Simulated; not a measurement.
**What other settings do to the phonons of Hg2Ge (model cell, started as cuprite)**

Wanted: the effect of changed and faulty phonon settings on Hg2Ge (model cell, started as cuprite).

Main program and level: unnamed code; DFT PBEsol, scalar-relativistic, plane waves, PAW.

This is a report of a sequence of runs, with most program output left out.

The structure was built from a prototype and need not be the compound's stable phase.

In doubt: the program warns that the response may not be converged on this k-mesh (steps 2, 3), which bears on the force constants and all frequencies.

### 1. Set-up

The structure is cubic, space group Pn-3m (No. 224). Conventional cell: a = 5.799 Å, b = 5.799 Å, c = 5.799 Å, α = 90.00°, β = 90.00°, γ = 90.00°. Nearest to Ge lie 4 Hg at 2.51 Å. Nearest to Hg lie 2 Ge at 2.51 Å. Farther neighbours are not listed.

### 2. Response at finite wavevector

The cell comes from relaxations at this level that are not shown. The mesh has a single point along some directions, so zone-edge points there are not solved. Linear response on a 1×1×1 q mesh gives force constants as far as a supercell of that size would.

The input, input.yaml:

```yaml
crystal:
  lattice:
    - [5.7986974218, 0.0, 0.0]
    - [0.0, 5.7986974218, 0.0]
    - [0.0, 0.0, 5.7986974218]
  atoms:
    - { symbol: Ge, position: [0.0, 0.0, 0.0] }
    - { symbol: Ge, position: [0.5, 0.5, 0.5] }
    - { symbol: Hg, position: [0.25, 0.25, 0.25] }
    - { symbol: Hg, position: [0.75, 0.75, 0.25] }
    - { symbol: Hg, position: [0.75, 0.25, 0.75] }
    - { symbol: Hg, position: [0.25, 0.75, 0.75] }
kpoints:
  mp_grid: { grid: [4, 4, 4] }
hamiltonian:
  xc: pbesol
scf:
  occupations: { method: fixed }
output:
  eigenvalues: true
phonons:
  method: dfpt
  dielectric: true
  rigid_motions: translations
  raman: true
  qmesh: [1, 1, 1]
  temperatures: { t_max: 1000, t_step: 50 }
  qpath:
    path:
      - [[0.0, 0.0, 0.0], [0.0, 0.5, 0.0], [0.5, 0.5, 0.0], [0.0, 0.0, 0.0], [0.5, 0.5, 0.5], [0.0, 0.5, 0.0]]
      - [[0.5, 0.5, 0.5], [0.5, 0.5, 0.0]]
    npoints: 10
```

Run with:

```sh
dft run input.yaml --threads 8 --pin off --max-ram 14336MiB --backend cpu --events-out ev --progress --plain --runs-dir out
```

It took 5.4 min on 8 threads of Arm Neoverse V1, shared host; peak memory 2.4 GiB.

Numbers from this step:

```
gap on the k-mesh                                             : 0.7171 eV
volume per atom                                               : 32.50 Å³
sum-rule residual before enforcement                          : 2.51e-5 eV/Å²
miss of the charge sum rule                                   : 0.1523 e
estimated error of the dielectric tensor                      : 0.1249
estimated error of the Born charges                           : 0.06471 e
point group                                                   : m-3m
highest optical mode at the zone centre (no LO-TO term)       : 240.3 cm⁻¹
lowest optical zone-centre mode                               : 15.21 cm⁻¹
mean high-frequency dielectric constant                       : 13.64
largest Born charge (third of the trace)                      : -0.3122 e
mean static dielectric constant                               : 17.49
top of the zone-centre spectrum with the field                : 241.3 cm⁻¹
lowest mode on the q mesh (acoustic modes at Γ apart)         : 15.21 cm⁻¹
highest frequency at a solved wavevector (no LO-TO term at Γ) : 240.3 cm⁻¹
```

Frequencies (cm⁻¹) solved at each irreducible wavevector; negative means imaginary. Frequencies by wavevector, by row:

```
q in reciprocal lattice units  star  mode 1  mode 2  mode 3  mode 4  mode 16  mode 17  mode 18
                        0 0 0     1       0       0       0    15.2    240.3    240.3    240.3
```

Symmetry leaves 1 wavevectors to solve. The lowest mode among them, the acoustic zeros apart, lies at Γ and is real, 15.2 cm⁻¹.

The log warns of the k mesh: “the force constants stand on the 4×4×4 k-mesh, whose period is 8.01 times the interband length at k = (0.0000, 0.0000, 0.0000), direct gap 1.099 eV, under 14: take them and everything formed from them as unconverged”.

### 3. Test: Gaussian smearing 0.01 eV

The change under test: Gaussian smearing 0.01 eV. Smearing changes how the states near the Fermi level or the gap screen a displacement. Against the base run the input also has no Raman tensors.

input.yaml: that of step 2 with these lines changed.

```diff
@@ -17,3 +17,3 @@
 scf:
-  occupations: { method: fixed }
+  occupations: { method: gaussian, width: 0.01 }
 output:
@@ -24,3 +24,2 @@
   rigid_motions: translations
-  raman: true
   qmesh: [1, 1, 1]
```

The job ended after 49 s (8 threads; peak memory 1.8 GiB).

This step gave:

```
sum-rule residual before enforcement     : 4.83e-5 eV/Å²
miss of the charge sum rule              : 0.002297 e
estimated error of the dielectric tensor : 0.07654
estimated error of the Born charges      : 0.02722 e
mean high-frequency dielectric constant  : 14.41
largest Born charge (third of the trace) : -0.3238 e
mean static dielectric constant          : 18.30
```

Frequencies (cm⁻¹) solved at each irreducible wavevector; negative means imaginary. Frequencies by wavevector, by row:

```
q in reciprocal lattice units  star  mode 1  mode 2  mode 3  mode 4  mode 16  mode 17  mode 18
                        0 0 0     1       0       0       0    15.2    240.3    240.3    240.3
```

Without the LO-TO term. Patterns of degenerate modes are one choice out of their space. Modes at Γ, with each element's share of the kinetic energy:

```
mode  frequency (cm⁻¹)  symmetry  Ge %  Hg %
   1               0.0  acoustic    15    85
   2               0.0  acoustic    15    85
   3               0.0  acoustic    15    85
   4              15.2       T2u     0   100
   5              15.2       T2u     0   100
   6              15.2       T2u     0   100
   7              56.5       T1u    15    85
   8              56.5       T1u    15    85
   9              56.5       T1u    15    85
  10              62.9        Eu     0   100
  11              62.9        Eu     0   100
  12             142.8       A2u     0   100
  13             183.9       T2g   100     0
  14             183.9       T2g   100     0
  15             183.9       T2g   100     0
  16             240.3       T1u    70    30
  17             240.3       T1u    70    30
  18             240.3       T1u    70    30
```

Displacements in mode 4 (15.2 cm⁻¹), the largest set to 1:
```
Ge1  0.00  0.00  0.00
Ge2  0.00  0.00  0.00
Hg3  0.51 -0.61  0.11
Hg4  0.39 -0.49 -0.11
Hg5 -0.39  0.61  1.00
Hg6 -0.51  0.49 -1.00
```

Displacements in mode 14 (183.9 cm⁻¹), the largest set to 1:
```
Ge1 -0.18  1.00 -0.34
Ge2  0.18 -1.00  0.34
Hg3  0.00  0.00  0.00
Hg4  0.00  0.00  0.00
Hg5  0.00  0.00  0.00
Hg6  0.00  0.00  0.00
```

With Gaussian smearing 0.01 eV the modes on the same q mesh, paired by rank, move by less than 0.1 cm⁻¹. The gap is many times the width, so the smearing changes the occupations by next to nothing.

The log warns of the k mesh: “the force constants stand on the 4×4×4 k-mesh, whose period is 8.01 times the interband length at k = (0.0000, 0.0000, 0.0000), direct gap 1.099 eV, under 14: take them and everything formed from them as unconverged”.

### 4. Test: looser force threshold

The change under test: looser force threshold. Small displacements give small forces, which a loose threshold can swamp. Against the base run the input also has finite displacements, to which this key belongs, in place of linear response, in the unit cell, no Raman tensors and a cap on SCF iterations.

input.yaml, the sections that differ from step 3:

```yaml
scf:
  occupations: { method: fixed }
  max_iter: 100
phonons:
  method: fd
  dielectric: true
  rigid_motions: translations
  supercell: [1, 1, 1]
  dr2_threshold: 0.0001
  amplitude: 0.002
# crystal, kpoints, hamiltonian, output: as in step 3
```

It took 39 s on 8 threads; peak memory 1.5 GiB.

The run finished. A setting was moved off its sound value on purpose, so it serves as a test and not as the result.

The fault put into the input: a force threshold too loose for the displacement.

### 5. What came out

```yaml
highest_optical_mode_at_the_zone_centre_no_lo_to_term_base: 240 cm⁻¹
lowest_optical_zone_centre_mode_base: 15.2 cm⁻¹
highest_optical_mode_at_the_zone_centre_no_lo_to_term_gaussian_smearing_0p01_ev: 240 cm⁻¹
lowest_optical_zone_centre_mode_gaussian_smearing_0p01_ev: 15.2 cm⁻¹
```

**Reading.** Of the tests that ran, the largest move (1.0 cm⁻¹) comes with looser force threshold. With Gaussian smearing 0.01 eV the modes on the same q mesh, paired by rank, move by less than 0.1 cm⁻¹. The gap is many times the width, so the smearing changes the occupations by next to nothing. With finite displacements and looser force threshold in place of linear response, the modes at Γ move by up to 1.0 cm⁻¹, and the result is not to be trusted. With the field response the log warns that the k mesh is coarse for the force constants too, so the frequencies may not be converged. The q mesh is too sparse to interpolate, so only the solved wavevectors are given. The program warns that the interpolation holds no quadrupole term, so branches close to Γ can be off in this crystal. Spin-orbit coupling is left out, which can matter for the heavy elements here. The starting cell was built on a prototype and not taken from a measurement, so the phase need not exist. These are harmonic frequencies at zero temperature: anharmonic shifts, linewidths and thermal expansion are left out.

[Logs are printed without paths, hosts, clocks, repeated set-up lines and the standing remarks that a program may print on its own settings, such as how far it seeks lower states.]

[Hosts, paths, dates, database ids (printed as entryN), source tags and the programs' standing remarks are cut or masked in the printed files.]
